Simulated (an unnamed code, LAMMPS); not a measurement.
# Glassy CaAl2Si2O8 (130 atoms): from LDA to hybrid functionals, part 3 of 4

Wanted: a ladder of functionals for glassy CaAl2Si2O8 (130 atoms) at one geometry.

unnamed code; Kohn-Sham DFT, PBE, PAW (set soft_2), plane waves.

The cell: 20 Al, 10 Ca, 80 O and 20 Si. The quench rate of 10 K/ps far exceeds what a furnace or splat quench reaches. The starting topology of bonds comes from the classical model. Sampling is at Γ alone, for a cell whose shortest periodic width is 12 Å.

So far. Step 6 (Functional LDA): Forces differ from the reference by 143 meV/Å r.m.s., 12 % of their size; the pressure by -7.4 GPa and the gap by -0.18 eV. Step 7 (Functional PBE0): Forces differ from the reference by 160 meV/Å r.m.s., 13 % of their size; the pressure by -4.6 GPa and the gap by +2.4 eV.

## 8. Functional PBEsol

PBEsol restores the gradient expansion of exchange for slowly varying densities and usually gives shorter bonds in solids than PBE.

This step: Kohn-Sham DFT, PBEsol, PAW (set soft_2), plane waves (unnamed code).

Contents of input.yaml:

```yaml
crystal:
  lattice:
    - [11.9487, 0.0, 0.0]
    - [0.0, 11.9487, 0.0]
    - [0.0, 0.0, 11.9487]
  atoms:
    [... the 130 atom lines of step 3 ...]
kpoints:
  mp_grid: { grid: [1, 1, 1] }
hamiltonian:
  xc: pbesol
scf:
  occupations: { method: fixed }
output:
  forces: true
  stress: true
  populations: true
  dos:
    method: { smearing: { sigma: 0.08 } }
    de: 0.1
    projected: { site_lists: { Al: [Al], Ca: [Ca], O: [O], Si: [Si] } }
  eigenvalues: true
```

Command:

```bash
$ dft run input.yaml --threads 5 --pin off --max-ram 81920MiB --backend cuda --events-out ev --progress --plain --runs-dir out
```

Numbers of over 12 decimals in the logs are rounded to 6 here.

Output:

```text
[...]
GPU FFT provider: cuFFT
GPU libraries: cuBLAS 13.8.2, cuFFT 12.4.0, cuSOLVER 12.3.4
Crystal: 130 atoms, lattice volume = 1705.933 Å³
Basis set: ecut = 420 eV, 33371 PW (Γ), exchange–correlation on 160×160×160 points (8 copies of the dense FFT grid, shifted against one another)
Bands: 490, of which v1, the nominal top of the filled ones, is band 360 counted from 1 (359 counted from 0)
Symmetry: 1 space group operations
[...]
k-points: 1
[...]
GPU buffer pool allocated for 512000 grid points (all kernels)
[...]
SCF iter   1: F=—  HF=-85890.299083 eV  |F-HF|=—  |Δ(HF+E_count)|=         —  Δρ=1.20e-2  dr2=1.99e0  ethr=1.77e-3  ⟨swp⟩=7.0  Hψ=2101  notcnv=0  defer=128
[...]
SCF iter   9: F=—  HF=-85889.760611 eV  |F-HF|=—  |Δ(HF+E_count)|=   6.81e-7  Δρ=3.66e-6  dr2=2.23e-7  ethr=1.35e-10  ⟨swp⟩=2.0  Hψ=690  notcnv=0  defer=128
SCF iter  10: F=-85889.760611 eV  HF=-85889.760611 eV  |F-HF|=3.78e-8  |Δ(HF+E_count)|=   1.30e-7  Δρ=1.03e-6  dr2=2.72e-8  ethr=1.39e-11  ⟨swp⟩=20.0  Hψ=3735  notcnv=0
SCF 1 converged in 10 iterations: F = -85889.760611 eV  dr2 = 2.72e-8
[...]
SCF converged after 10 iterations
Free energy (F): -85889.760611 eV
[...]
Internal energy: -85889.760611 eV  (E = F + TS)
E sigma→0 (E₀):  -85889.760611 eV
Fermi energy:    4.439223 eV
[...]
Σ components = -85889.760611   (vs F -85889.760611, Δ=0.00e0)
--- Forces (eV/Å), atoms counted from 1 ---
  atom   1  Al    -1.47886218     0.12911912     0.38661745
  atom   2  Al     0.07056189     0.63068244     0.01968958
  atom   3  Al     2.70769437    -2.49106349    -3.42169039
  atom   4  Al    -0.66111324    -0.15281441     0.26075675
[...]
atom 130  Si    -0.22678687    -1.13061455    -1.64340519
  max |Σ_I F_I| component: 2.61e-4 eV/Å
--- Stress (GPa, compression-positive) ---
        0.968875       0.421500       0.196729
        0.421508       0.528015       0.152568
        0.196731       0.152563       1.438525
  P = ⅓ Tr σ = 0.9785 GPa (9.785 kbar)
--- Band table (eV) ---
[...]
--- Löwdin populations: 130 sites ---
  site symbol       q [e]
     0     Al      1.6815
     1     Al      1.6850
     2     Al      1.7360
[...]
129     Si      2.2688
  spilling = 0.012261 (of n_electrons = 720.000000)
```

Wall time 3.8 s (1 × NVIDIA H100 80GB HBM3 with 5 threads of AMD EPYC 7R13 (Zen 3), shared host); peak memory 1.2 GiB.

That memory is the host's; the program planned up to 5 GiB on the GPU.

Forces differ from the reference by 45 meV/Å r.m.s., 3.8 % of their size; the pressure by -3.0 GPa and the gap by -0.082 eV.

## 9. Functional B3LYP

B3LYP mixes in a fifth of exact exchange at all ranges, with LYP correlation.

This step: Kohn-Sham DFT, B3LYP, PAW (set soft_2), plane waves (unnamed code).

Changes to input.yaml since step 8:

```diff
@@ -10,3 +10,3 @@
 hamiltonian:
-  xc: pbesol
+  xc: b3lyp
 scf:
```

Output:

```text
[...]
GPU FFT provider: cuFFT
GPU libraries: cuBLAS 13.8.2, cuFFT 12.4.0, cuSOLVER 12.3.4
Crystal: 130 atoms, lattice volume = 1705.933 Å³
Basis set: ecut = 420 eV, 33371 PW (Γ), exchange–correlation on 160×160×160 points (8 copies of the dense FFT grid, shifted against one another)
Bands: 490, of which v1, the nominal top of the filled ones, is band 360 counted from 1 (359 counted from 0)
Symmetry: 1 space group operations
[...]
k-points: 1
[...]
GPU buffer pool allocated for 512000 grid points (all kernels)
[...]
SCF iter   1: F=—  HF=-87541.433676 eV  |F-HF|=—  |Δ(HF+E_count)|=         —  Δρ=1.43e-2  dr2=2.24e0  ethr=1.77e-3  ⟨swp⟩=10.0  Hψ=3650  notcnv=0  reapply=1
[...]
SCF iter   4: F=—  HF=-87540.789480 eV  |F-HF|=—  |Δ(HF+E_count)|=   2.31e-3  Δρ=6.57e-4  dr2=4.03e-3  ethr=1.58e-6  ⟨swp⟩=3.0  Hψ=1302  notcnv=0
SCF iter   5: F=-87540.789855 eV  HF=-87540.789956 eV  |F-HF|=1.01e-4  |Δ(HF+E_count)|=   4.76e-4  Δρ=1.60e-4  dr2=3.12e-4  ethr=5.60e-7  ⟨swp⟩=4.0  Hψ=1297  notcnv=0
SCF 1 stopped early in 5 iterations: F = -87540.789855 eV  dr2 = 3.12e-4
[...]
GPU FFT provider: cuFFT
GPU libraries: cuBLAS 13.8.2, cuFFT 12.4.0, cuSOLVER 12.3.4
[...]
GPU buffer pool allocated for 512000 grid points (all kernels)
[...]
Frozen-core exchange: fock
SCF iter   1: F=—  HF=-87600.411918 eV  |F-HF|=—  |Δ(HF+E_count)|=         —  Δρ=5.55e-3  dr2=5.95e-1  ethr=4.33e-7  ⟨swp⟩=11.0  Hψ=3572  notcnv=0  reapply=1
[...]
SCF iter   6: F=—  HF=-87600.356453 eV  |F-HF|=—  |Δ(HF+E_count)|=   1.89e-3  Δρ=1.51e-4  dr2=3.61e-4  ethr=8.48e-9  ⟨swp⟩=6.0  Hψ=2013  notcnv=0
SCF iter   7: F=-87600.356340 eV  HF=-87600.356349 eV  |F-HF|=9.49e-6  |Δ(HF+E_count)|=   1.03e-4  Δρ=2.86e-5  dr2=1.65e-5  ethr=8.48e-9  ⟨swp⟩=4.0  Hψ=1607  notcnv=0
SCF 2 stopped early in 7 iterations: F = -87600.356340 eV  dr2 = 1.65e-5
[...]
hybrid outer 1: dexx = +1.815e-1 eV, tail = 1.30e-4 eV
GPU FFT provider: cuFFT
GPU libraries: cuBLAS 13.8.2, cuFFT 12.4.0, cuSOLVER 12.3.4
GPU buffer pool allocated for 512000 grid points (all kernels)
[...]
Frozen-core exchange: fock
SCF iter   1: F=—  HF=-87600.355204 eV  |F-HF|=—  |Δ(HF+E_count)|=         —  Δρ=3.11e-5  dr2=1.14e-5  ethr=9.00e-8  ⟨swp⟩=8.0  Hψ=1302  notcnv=0
[...]
SCF iter   5: F=-87600.355202 eV  HF=-87600.355202 eV  |F-HF|=1.31e-9  |Δ(HF+E_count)|=   2.25e-8  Δρ=4.06e-7  dr2=2.97e-9  ethr=1.09e-11 (applied; sched 1.04e-11)  ⟨swp⟩=3.0  Hψ=1255  notcnv=0
SCF 3 converged in 5 iterations: F = -87600.355202 eV  dr2 = 2.97e-9
[...]
Free energy (F): -87600.355202 eV
Frozen-core exchange: fock
[...]
Internal energy: -87600.355202 eV  (E = F + TS)
E sigma→0 (E₀):  -87600.355202 eV
Fermi energy:    3.360503 eV
[...]
Σ components = -87600.355202   (vs F -87600.355202, Δ=0.00e0)
--- Forces (eV/Å), atoms counted from 1 ---
  atom   1  Al    -1.50379766     0.10405078     0.39151503
  atom   2  Al    -0.04002404     0.66258315    -0.00108103
  atom   3  Al     2.76091565    -2.49356754    -3.39190882
  atom   4  Al    -0.79288271    -0.19279757     0.26330514
[...]
atom 130  Si    -0.25960519    -1.14451111    -1.56896646
  max |Σ_I F_I| component: 3.05e-4 eV/Å
--- Stress (GPa, compression-positive) ---
        1.184526       0.337033       0.227947
        0.337013       0.917829       0.244900
        0.227945       0.244913       1.667839
  P = ⅓ Tr σ = 1.2567 GPa (12.567 kbar)
--- Band table (eV) ---
[...]
--- Löwdin populations: 130 sites ---
  site symbol       q [e]
     0     Al      1.5928
     1     Al      1.6006
     2     Al      1.6502
[...]
129     Si      2.1740
  spilling = 0.011628 (of n_electrons = 720.000000)
```

It took 54 s on 1 × NVIDIA H100 80GB HBM3 with 5 threads; peak memory 5.4 GiB.

That memory is the host's; the program planned up to 5.8 GiB on the GPU.

Forces differ from the reference by 153 meV/Å r.m.s., 13 % of their size; the pressure by -2.8 GPa and the gap by +1.9 eV.

## 10. What each setting buys

Differences are against the plane-wave reference (Kohn-Sham DFT, PBE, PAW (set soft_2), plane waves), whose r.m.s. force component is 1.20 eV/Å. Times are for 1 × NVIDIA H100 80GB HBM3 with 5 threads of AMD EPYC 7R13 (Zen 3), shared host. The reference's time includes grids, which some other runs skip.

| run | Δ force, r.m.s. (meV/Å) | share of r.m.s. force (%) | Δ pressure (GPa) | Δ gap (eV) | cycles | time | host memory (GiB) | planned on the GPU (GiB) |
| --- | --- | --- | --- | --- | --- | --- | --- | --- |
| reference | - | - | - | - | 9 | 4 s | 1.2 | 5 |
| functional HSE06 | 158 | 13.1 | -4.48 | 1.61 | 15 | 53 s | 5.4 | 5.8 |
| functional r2SCAN (500 eV) | 127 | 10.6 | -4.53 | 0.536 | 9 | 3.6 s | 1.5 | 5.9 |
| functional LDA | 143 | 11.9 | -7.35 | -0.180 | 10 | 2.2 s | 1.2 | 5 |
| functional PBE0 | 160 | 13.4 | -4.58 | 2.37 | 17 | 53 s | 5.4 | 5.8 |
| functional PBEsol | 45.4 | 3.78 | -3.04 | -0.0823 | 10 | 3.8 s | 1.2 | 5 |
| functional B3LYP | 153 | 12.7 | -2.76 | 1.94 | 17 | 54 s | 5.4 | 5.8 |

## 11. The reference in detail

With the settings judged, the reference run is read for its physics.

Neighbours are counted within 2.33 Å (O-Al), 2.12 Å (O-Si), 2.88 Å (O-Ca).

Length of the force by element and coordination:

| element | coordination | atoms | mean length of the force (eV/Å) | spread | least | most |
| --- | --- | --- | --- | --- | --- | --- |
| Al | all | 20 | 1.65 | 0.950 | 0.631 | 5.08 |
| Al | 4 | 17 | 1.67 | 1.03 | 0.631 | 5.08 |
| Al | 5 | 3 | 1.56 | 0.0249 | 1.53 | 1.59 |
| Ca | all | 10 | 0.903 | 0.392 | 0.556 | 1.88 |
| Ca | 4 | 3 | 0.662 | 0.0885 | 0.556 | 0.772 |
| Ca | 5 | 7 | 1.01 | 0.425 | 0.604 | 1.88 |
| O | all | 80 | 1.73 | 1.06 | 0.170 | 5.60 |
| O | 2 | 34 | 1.54 | 0.854 | 0.479 | 3.88 |
| O | 3 | 42 | 1.86 | 1.22 | 0.170 | 5.60 |
| O | 4 | 4 | 2.01 | 0.267 | 1.57 | 2.27 |
| Si | all | 20 | 2.55 | 1.00 | 0.273 | 4.38 |

Löwdin charges by element and coordination (they lack the spilled electrons, 0.067 e an atom on average):

| element | coordination | atoms | mean charge (e) | spread | least | most |
| --- | --- | --- | --- | --- | --- | --- |
| Al | all | 20 | 1.32 | 0.0422 | 1.18 | 1.38 |
| Al | 4 | 17 | 1.31 | 0.0445 | 1.18 | 1.38 |
| Al | 5 | 3 | 1.32 | 0.0249 | 1.29 | 1.34 |
| Ca | all | 10 | 1.80 | 0.0125 | 1.78 | 1.82 |
| Ca | 4 | 3 | 1.80 | 0.0127 | 1.79 | 1.82 |
| Ca | 5 | 7 | 1.79 | 0.0122 | 1.78 | 1.81 |
| O | all | 80 | -0.874 | 0.0707 | -1.11 | -0.771 |
| O | 2 | 34 | -0.838 | 0.0461 | -0.999 | -0.771 |
| O | 3 | 42 | -0.894 | 0.0628 | -1.03 | -0.775 |
| O | 4 | 4 | -0.970 | 0.127 | -1.11 | -0.806 |
| Si | all | 20 | 1.72 | 0.0425 | 1.60 | 1.77 |

States in the cell by windows of 1 eV, zero at the Fermi level; the larger projections on atomic orbitals stand beside the total:

| from (eV) | to (eV) | total | O p |
| --- | --- | --- | --- |
| -14 | -11 | 0.0 | 0.0 |
| -11 | -10 | 2.0 | 1.3 |
| -10 | -9 | 6.8 | 4.6 |
| -9 | -8 | 8.8 | 6.1 |
| -8 | -7 | 19.8 | 14.3 |
| -7 | -6 | 33.5 | 25.4 |
| -6 | -5 | 42.3 | 32.9 |
| -5 | -4 | 63.0 | 51.4 |
| -4 | -3 | 83.4 | 73.3 |
| -3 | -2 | 90.7 | 83.8 |
| -2 | -1 | 92.2 | 87.6 |
| -1 | 0 | 36.4 | 34.8 |
| 0 | 1 | 1.3 | 1.2 |
| 1 | 3 | 0.0 | 0.0 |
| 3 | 4 | 2.2 | 0.1 |
| 4 | 5 | 24.5 | 1.3 |

The curve was stored every 0.100 eV, coarse against its broadening of 0.08 eV, so these counts are rough.

With fixed occupations the program's Fermi level is the highest filled level; weight inside the gap is the broadening of levels at its edges.

Between -26 and -14 eV lie 220 more states.

The levels nearest the highest filled one (over half full), pooled over k-points and spins:

| level less the highest filled one (eV) | occupation |
| --- | --- |
| -0.465 | 2 |
| -0.382 | 2 |
| -0.358 | 2 |
| -0.142 | 2 |
| -0.0875 | 2 |
| 0 | 2 |
| 3.31 | 0 |
| 4.06 | 0 |
| 4.27 | 0 |
| 4.46 | 0 |
| 4.55 | 0 |
| 4.64 | 0 |

Valence density in the bc plane at fractional x = 0.251, with atoms of Al and Ca and O and Si within 0.2 Å of it. It is the smooth field of the valence electrons, not physical close to the nuclei.

Ten steps, logarithmic in the rise over the least value, from '0' (0.0 e/Å³) to '9' (6.7 e/Å³), each cell a mean:
```
1222478875334443234443100012333111
1111235543344321122332100025787421
0000011123567642101110000147999630
0000000013689863100000000136898520
0000000002578753100000112223444200
0000000001245432111001123321110000
0000000000122211122211233321100000
0011111111244432245543222221100000
1235554223578753468975311233321111
1357986424689853469985322467753111
1258986423567542246653223589974210
0135554211233211122221112478863100
0011111100000001121111122345543211
1000000000000011233223455433345543
2100000001110012344345787543468985
2100000123432112343245776533468985
1000001247885311232234443211235653
1001111358997311246653211100112221
1112222246775211368984210012211111
3222332123332101379985210134432122
5543332110111112356753101245653234
6553333211013444334432101234543235
4443456642235776532232100122322123
2333579974335676434443100011111112
```
Columns run along b (11.9 Å), rows up along c (11.9 Å). Atoms in or near the plane, at fractional coordinates: Al at (0.70, 0.65), Al at (0.44, 0.71), Ca at (0.86, 0.88), O at (0.56, 0.19), O at (0.81, 0.55), O at (0.56, 0.61), O at (0.92, 0.36), O at (0.31, 0.27), Si at (0.56, 0.32), Si at (0.54, 0.06).

Electrostatic potential energy in the bc plane at fractional x = 0.251, with atoms of Al and Ca and O and Si within 0.2 Å of it. With pseudopotentials it is smooth inside the atoms' cores, unlike the true potential.

Values in eV, 13 rows by 16 columns, each cell a mean:
```
  8   6  -1 -15 -12 -18   3   8   5   6   9   8   2 -13  -8   5
  8  10  10   8   0 -21  -8   9  10  10  10   7  -7 -39 -31   1
  9  10  10  10   9 -14 -13  -1   6   9  10   8   4  -8  -5   5
  8  10  10  10   9   5  -8  -6  -2   8   2  -3   2   6   6   6
  6   6   3   5   4 -11 -11  -4 -14 -15  -7  -2  -5   7   6   4
  7 -13 -27  -4  -4 -15  -4   8  -7 -10   2  -3 -20 -23   7   6
 10   9   7   6   6   9  10   9  10  10  10   7 -11 -14   8   9
 10   9  10  10  10  10  10   9   2   2   0  -7 -31 -28 -10   2
  8   7   8   9   4   3   9   2 -33 -34  -8  -5  -3  -3 -22  -9
  7   8   8   8 -22 -26   9   6 -19 -21   5  10  10  10  10   9
  8   7   7   9   7   7  10   9 -23 -26   8  10   9   5   6   9
 -3 -22  -8   7  10  10   7   1 -25 -16   6  10   7  -1   3   7
 -2 -28 -21 -20   4   4 -13  -8 -34 -23   5   9   8   6   6   8
```
Columns run along b (11.9 Å; values clipped at the 3rd and 97th percentile), rows up along c (11.9 Å). Atoms in or near the plane, at fractional coordinates: Al at (0.70, 0.65), Al at (0.44, 0.71), Ca at (0.86, 0.88), O at (0.56, 0.19), O at (0.81, 0.55), O at (0.56, 0.61), O at (0.92, 0.36), O at (0.31, 0.27), Si at (0.56, 0.32), Si at (0.54, 0.06).

Mean Löwdin charges: Al +1.32, Ca +1.80, O -0.87, Si +1.72 e (they miss 1.2 % of the electrons, so they add up to more than the cell's charge).

[end of part 3 of 4]

[Logs are printed without paths, hosts, clocks, repeated set-up lines and the standing remarks that a program may print on its own settings, such as how far it seeks lower states.]

[Hosts, paths, dates, database ids (printed as entryN), source tags and the programs' standing remarks are cut or masked in the printed files.]
